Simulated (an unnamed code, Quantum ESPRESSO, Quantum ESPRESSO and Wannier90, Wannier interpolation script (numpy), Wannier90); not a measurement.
# Spin Hall response of 2H MoSe2 monolayer

Aim: the intrinsic spin Hall conductivity of 2H MoSe2 monolayer and its change with filling.

Calculated with Quantum ESPRESSO and Wannier90; PBE, plane waves, spinors with spin–orbit coupling; Wannier interpolation.

This is a report of a sequence of runs, with most program output left out.

**1. Set-up**

The cell holds 3 atoms: 1 Mo and 2 Se. Its edges and angles: a = 3.491 Å, b = 3.491 Å, c = 16.550 Å, α = 90.0°, β = 90.0°, γ = 120.0°. own sheet built from covalent radii, 13 A of vacuum; start for a relaxation. Vacuum lies along c.

 

**2. Coarse relaxation**

The built sheet is only a guess, so atoms and in-plane cell are relaxed first, cheaply: no spin–orbit coupling and a coarse mesh. The height of the cell is held.

input.yaml

```yaml
crystal:
  lattice:
    - [3.49076, 0.0, 0.0]
    - [-1.74538, 3.023087, 0.0]
    - [0.0, 0.0, 16.55]
  atoms:
    - { symbol: Mo, position: [0.0, 0.0, 0.5] }
    - { symbol: Se, position: [0.33333333, 0.66666667, 0.60721453] }
    - { symbol: Se, position: [0.33333333, 0.66666667, 0.39278547] }
kpoints:
  mp_grid: { grid: [6, 6, 1] }
scf:
  occupations: { method: fermi_dirac, width: 0.05 }
  max_iter: 100
  lower_state_search: "off"
hamiltonian:
  xc: pbe
  pseudopotentials: { kind: paw, paw: { folder: soft_1 } }
relax:
  adjacent_minimum: "off"
  f_tol: 0.05
  max_steps: 40
  cell: { fix: [c, alpha, beta] }
```

Started as:

```bash
$ dft run input.yaml --threads 4 --pin off --max-ram 10240MiB --backend cpu --events-out ev --progress --plain --runs-dir out
```

Run time: 4.4 s. Hardware: 4 threads of Arm Neoverse V2, shared host; peak memory 0.42 GiB; 14 s of CPU time.

Relaxation path:

| step | energy less that of the first step (eV) | largest force component (eV/Å) | pressure (GPa) | volume (Å³) |
| --- | --- | --- | --- | --- |
| 1 | 0.0000 | 1.9984 | -5.61 | 174.65 |
| 2 | -0.4108 | 0.9105 | 0.00 | 168.27 |
| 3 | -0.5307 | 0.1293 | 0.20 | 155.37 |
| 4 | -0.5370 | 0.0315 | -0.11 | 158.23 |
| 5 | -0.5371 | 0.0082 | 0.02 | 157.92 |
| 6* | -0.5363 | 0.0087 | 0.02 | 157.92 |

Relaxation steps marked * repeat the geometry before them on a plane-wave basis chosen anew for their cell, so energy and pressure can jump there.

Forces are held to the 12 operations that the run works with; a distortion that breaks them can't arise in this run.

| cell as run | before | after | change |
| --- | --- | --- | --- |
| a (Å) | 3.491 | 3.319 | -4.9 % |
| b (Å) | 3.491 | 3.319 | -4.9 % |

The atoms that moved most (Å, along periodic axes as changes of fractional coordinates times the final cell, across vacuum about the mean position):

| atom | dx | dy | dz | length |
| --- | --- | --- | --- | --- |
| Se2 | 0.000 | 0.000 | -0.106 | 0.106 |
| Se3 | 0.000 | 0.000 | 0.106 | 0.106 |

Final coordinates:

```xyz
3
Lattice="3.3194 0.0000 0.0000 -1.6597 2.8747 0.0000 0.0000 0.0000 16.5500" Properties=species:S:1:pos:R:3
Mo    0.0000    0.0000    8.2750
Se    0.0000    1.9164    9.9436
Se    0.0000    1.9164    6.6064
```

**3. Relaxation**

A finer mesh and a tighter force limit finish the relaxation; a new start also renews the basis for the changed cell.

input.yaml, the sections that differ from step 2:

```yaml
crystal:
  lattice:
    - [3.3193762699, 0.0, 0.0]
    - [-1.6596881349, 2.8746641744, 0.0]
    - [0.0, 0.0, 16.55]
  atoms:
    - { symbol: Mo, position: [0.0, 0.0, 0.5] }
    - { symbol: Se, position: [0.3333333333, 0.6666666667, 0.6008222142] }
    - { symbol: Se, position: [0.3333333333, 0.6666666667, 0.3991777858] }
kpoints:
  mp_grid: { grid: [8, 8, 1] }
relax:
  adjacent_minimum: "off"
  f_tol: 0.01
  max_steps: 60
  cell: { fix: [c, alpha, beta] }
# scf, hamiltonian: as in step 2
```

It took 1.8 s on 4 threads; peak memory 0.42 GiB; 6.2 s of CPU time.

Little changed from the start: no atom moved by 0.005 Å and no cell edge by 0.1 %.

The relaxations use PAW potentials, the runs below norm-conserving ones.

**4. SCF on spinors**

A spin Hall current needs spin–orbit coupling here, so the states are spinors from the start. The run fixes the density and the energy scale for the windows of the Wannier step.

scf.in

```
&control
  calculation = 'scf', prefix = 'w', outdir = './tmp', pseudo_dir = './pseudo'
/
&system
  ibrav = 0, nat = 3, ntyp = 2
  ecutwfc = 73
  occupations = 'smearing', smearing = 'fd', degauss = 0.003675
  nbnd = 59
  noncolin = .true., lspinorb = .true.
/
&electrons
  conv_thr = 1e-09, mixing_beta = 0.4, mixing_mode = 'plain', electron_maxstep = 100
/
CELL_PARAMETERS angstrom
 3.31937627 -0.00000000 0.00000000
 -1.65968813 2.87466417 0.00000000
 0.00000000 0.00000000 16.55000000
ATOMIC_SPECIES
 Mo 1.0 Mo.upf
 Se 1.0 Se.upf
ATOMIC_POSITIONS crystal
 Mo 0.00000000 -0.00000000 0.50000000
 Se 0.33333333 0.66666667 0.60082221
 Se 0.33333333 0.66666667 0.39917779
K_POINTS automatic
 7 7 1 0 0 0
```

Started as:

```bash
$ OMP_NUM_THREADS=1 mpirun -n 4 pw.x -nk 4 -in scf.in > scf.out
```

Numbers from this step:

| Item | Value |
| --- | --- |
| Fermi energy | 2.284 eV |

The run, held to time reversal, converged; its Fermi energy lies at 2.28 eV on this program's zero.

**5. Reference path**

A path that lies mostly off the mesh serves as the test of the interpolation.

bands.in

```
&control
  calculation = 'bands', prefix = 'w', outdir = './tmp', pseudo_dir = './pseudo', verbosity = 'low'
/
&system
  ibrav = 0, nat = 3, ntyp = 2
  ecutwfc = 73
  occupations = 'smearing', smearing = 'fd', degauss = 0.003675
  nbnd = 59
  noncolin = .true., lspinorb = .true.
/
&electrons
  conv_thr = 1e-09, mixing_beta = 0.4, mixing_mode = 'plain', electron_maxstep = 100, diago_full_acc = .true.
/
CELL_PARAMETERS angstrom
 3.31937627 -0.00000000 0.00000000
 -1.65968813 2.87466417 0.00000000
 0.00000000 0.00000000 16.55000000
ATOMIC_SPECIES
 Mo 1.0 Mo.upf
 Se 1.0 Se.upf
ATOMIC_POSITIONS crystal
 Mo 0.00000000 -0.00000000 0.50000000
 Se 0.33333333 0.66666667 0.60082221
 Se 0.33333333 0.66666667 0.39917779
K_POINTS crystal_b
4
 0.00000000 0.00000000 0.00000000 10
 0.50000000 0.00000000 0.00000000 10
 0.33333333 0.33333333 0.00000000 10
 0.00000000 0.00000000 0.00000000 10
```

Started as:

```bash
$ OMP_NUM_THREADS=1 mpirun -n 4 pw.x -nk 4 -in bands.in > bands.out
```

**6. Non-self-consistent run**

This interface needs every point of a uniform mesh, without symmetry, and many empty states for the outer window.

nscf.in

```
&control
  calculation = 'nscf', prefix = 'w', outdir = './tmp', pseudo_dir = './pseudo', verbosity = 'low'
/
&system
  ibrav = 0, nat = 3, ntyp = 2
  ecutwfc = 73
  occupations = 'smearing', smearing = 'fd', degauss = 0.003675
  nbnd = 122
  noncolin = .true., lspinorb = .true.
  nosym = .true., noinv = .true.
/
&electrons
  conv_thr = 1e-09, mixing_beta = 0.4, mixing_mode = 'plain', electron_maxstep = 100, diago_full_acc = .true.
/
CELL_PARAMETERS angstrom
 3.31937627 -0.00000000 0.00000000
 -1.65968813 2.87466417 0.00000000
 0.00000000 0.00000000 16.55000000
ATOMIC_SPECIES
 Mo 1.0 Mo.upf
 Se 1.0 Se.upf
ATOMIC_POSITIONS crystal
 Mo 0.00000000 -0.00000000 0.50000000
 Se 0.33333333 0.66666667 0.60082221
 Se 0.33333333 0.66666667 0.39917779
K_POINTS crystal
25
 0.0000000000 0.0000000000 0.0000000000 0.04000000
 0.0000000000 0.2000000000 0.0000000000 0.04000000
 0.0000000000 0.4000000000 0.0000000000 0.04000000
 ... (the rest of the uniform mesh)
```

Started as:

```bash
$ OMP_NUM_THREADS=1 mpirun -n 4 pw.x -nk 4 -in nscf.in > nscf.out
```

**7. The interface to Wannier90**

Overlaps between neighbouring points give spreads and the position operator; the spin matrices serve the spin current.

pw2wan.in

```
&inputpp
  outdir = './tmp', prefix = 'w', seedname = 'w'
  write_mmn = .true., write_amn = .true., write_spn = .true., spn_formatted = .true.
/
```

Started as:

```bash
$ OMP_NUM_THREADS=1 mpirun -n 4 pw2wannier90.x -in pw2wan.in > pw2wannier90.out
```

**8. Subspace and localisation**

Wannier90 first disentangles the subspace, then fixes the gauge.

w.win

```
num_wann = 28
num_bands = 94
exclude_bands = 1-28
dis_win_max = 23.34
dis_froz_max = 6.04
dis_num_iter = 200
dis_conv_tol = 1e-7
dis_mix_ratio = 0.8
num_iter = 200
conv_tol = 1e-6
conv_window = 4
num_print_cycles = 50
guiding_centres = true
spinors = true
spn_formatted = true
write_u_matrices = true
begin projections
f=0.000000,-0.000000,0.500000:s;d
f=0.333333,0.666667,0.600822:s;p
f=0.333333,0.666667,0.399178:s;p
end projections
begin unit_cell_cart
ang
 3.31937627 -0.00000000 0.00000000
 -1.65968813 2.87466417 0.00000000
 0.00000000 0.00000000 16.55000000
end unit_cell_cart
begin atoms_frac
Mo 0.00000000 -0.00000000 0.50000000
Se 0.33333333 0.66666667 0.60082221
Se 0.33333333 0.66666667 0.39917779
end atoms_frac
mp_grid = 5 5 1
begin kpoints
 0.0000000000 0.0000000000 0.0000000000
 0.0000000000 0.2000000000 0.0000000000
 0.0000000000 0.4000000000 0.0000000000
 ... (the rest of the uniform mesh)
end kpoints
```

Started as:

```bash
$ OMP_NUM_THREADS=1 mpirun -n 4 wannier90.x w > wannier90.out
```

Hardware: 4 MPI ranks.

Wannier90's subspace iteration was stopped at its cap, which is common practice; the check of the interpolation is the first test of the model.

Read from the output:

| Property | Result |
| --- | --- |
| gauge-invariant spread | 32.80 Å² |
| diagonal spread | 14.21 Å² |
| off-diagonal spread | 5.898 Å² |
| total spread | 52.91 Å² |

**9. Check of the interpolation**

Before any sum the model is held against the path.

w.win

```
(the same file with)
geninterp = true
```

Started as:

```bash
$ OMP_NUM_THREADS=1 postw90.x w > geninterp.out
```

Wannier model against the run's bands. The electronic bands at the labelled points (eV, zero at the Fermi level; # counts the bands kept):

| point | #11 | #12 | #13 | #14 | #15 | #16 | #17 | #18 |
| --- | --- | --- | --- | --- | --- | --- | --- | --- |
| Γ | -1.84 | -1.84 | -1.01 | -1.01 | 1.92 | 1.92 | 2.18 | 2.18 |
| halfway | -2.07 | -2.07 | -1.63 | -1.62 | 0.97 | 0.98 | 1.47 | 1.47 |
| M | -1.65 | -1.65 | -1.39 | -1.39 | 1.03 | 1.03 | 1.56 | 1.56 |
| halfway | -2.65 | -2.62 | -1.19 | -1.02 | 0.95 | 0.96 | 1.81 | 1.95 |
| K | -2.88 | -2.80 | 0.43 | 0.45 | 1.72 | 1.73 | 1.93 | 2.01 |
| halfway | -1.88 | -1.70 | -1.57 | -1.48 | 0.73 | 0.74 | 1.44 | 1.46 |
| Γ | -1.84 | -1.84 | -1.01 | -1.01 | 1.92 | 1.92 | 2.18 | 2.18 |

The same for DFT:

| point | #11 | #12 | #13 | #14 | #15 | #16 | #17 | #18 |
| --- | --- | --- | --- | --- | --- | --- | --- | --- |
| Γ | -1.84 | -1.84 | -1.01 | -1.01 | 1.92 | 1.92 | 2.18 | 2.18 |
| M | -1.51 | -1.51 | -1.40 | -1.40 | 1.08 | 1.08 | 1.51 | 1.51 |
| K | -2.88 | -2.86 | -0.87 | -0.68 | 0.66 | 0.68 | 1.81 | 1.82 |
| Γ | -1.84 | -1.84 | -1.01 | -1.01 | 1.92 | 1.92 | 2.18 | 2.18 |

Read from the output:

```
miss along the path near the Fermi energy, r.m.s.  : 0.1597 eV
miss along the path near the Fermi energy, largest : 1.301 eV
```

**10. Interpolation on dense meshes**

Now the model is summed over the zone. Several meshes show the convergence; the finer ones use the symmetry of the state to skip equivalent points.

A script takes Wannier90's subspace and gauge as they are, with no iterations of its own, and reads the exact spin matrices. Pairs of states closer than 0.02 eV are damped in the spin and orbital sums (the key broadening serves the optics alone). Meshes are rounded to multiples of the Wannier mesh, and the results are averaged over the point group, which imposes its zeros and equalities. The cell holds 16.6 Å along the normal, vacuum included. Logs give S/cm of that cell; tables and results give the sheet's conductance, and components with a current or field along the normal have no meaning.

berry.in

```
seed = w
model = wannier90
reduce_mesh = true
fermi_energy = 2.30619
temperature = 300
threads = 4
meshes = 55 55 1  120 120 1  180 180 1
outer_window = -12.84 23.34
frozen_window = -12.84 6.04
broadening = 0.1
plane = -0.5 -0.5 -0.0  1 0 0  0 1 0
plane_points = 61
filled_bands = 18
```

Started as:

```bash
$ python berry.py berry.in
```

Run time: 6.1 s. Hardware: 4 threads; peak memory 0.19 GiB; 14 s of CPU time.

The model misses the run's bands near the Fermi energy by more than 50 meV r.m.s. or 400 meV, so its sums are not taken as properties.

Read from the output:

| Item | Value |
| --- | --- |
| least singular value of the projections | 0.03146 |
| miss along the path near the Fermi energy, r.m.s. | 0.1597 eV |
| miss along the path near the Fermi energy, largest | 1.301 eV |

**11. Spin Hall conductivity by postw90**

postw90 gives one component by its own formula, as a check of size and sign.

w.win

```
(the same file with)
berry = true
berry_task = shc
shc_method = qiao
berry_kmesh = 55 55 1
shc_alpha = 1
shc_beta = 2
shc_gamma = 3
kubo_adpt_smr = false
kubo_smr_fixed_en_width = 0.1
fermi_energy_min = 1.3062
fermi_energy_max = 3.3062
fermi_energy_step = 0.1
```

Started as:

```bash
$ OMP_NUM_THREADS=1 mpirun -n 4 postw90.x w > shc.out
```

T = 0 K, mesh [55, 55, 1]. Spin Hall conductivity, z:xy against shift of the Fermi energy, zero at the Fermi energy typed for the model:

| shift of the Fermi energy (eV) | spin Hall conductivity, z:xy ((hbar/e) e²/h) |
| --- | --- |
| -1.000 | 0.002 |
| -0.900 | 0.01 |
| -0.800 | 0.01 |
| -0.700 | 0.011 |
| -0.600 | 0.015 |
| -0.500 | 0 |
| -0.400 | 0.001 |
| -0.300 | -0.006 |
| -0.200 | -0.014 |
| -0.100 | 0 |
| 0.000 | 0.007 |
| 0.100 | -0.013 |
| 0.200 | -0.017 |
| 0.300 | 0.007 |
| 0.400 | 0.001 |
| 0.500 | 0.011 |
| 0.600 | 0.011 |
| 0.700 | 0.011 |
| 0.800 | 0.018 |
| 0.900 | 0.041 |
| 1.000 | 0.129 |

The scan is centred on the Fermi energy typed for the model. At zero temperature and on this coarse mesh it is a rough check.

**12. What came out**

| Property | Result |
| --- | --- |
| Hall conductivities | none obtained |

No Hall value is taken from this chain: the model missed its limits, as told above.

[Logs and program files are shortened in this print: banners, set-up blocks, solver, clock and traceback lines can be left out without a mark of their own.]

[Logs are printed without paths, hosts, clocks, repeated set-up lines and the standing remarks that a program may print on its own settings, such as how far it seeks lower states.]

[Hosts, paths, dates, database ids (printed as entryN), source tags and the programs' standing remarks are cut or masked in the printed files.]

[Where a cell is said to come from a database of computed structures, the database is the Materials Project.]

[Lattice constants of own cells that a recipe calls measured were typed without a cited source.]

[This study's Quantum ESPRESSO runs used version 7.5.]
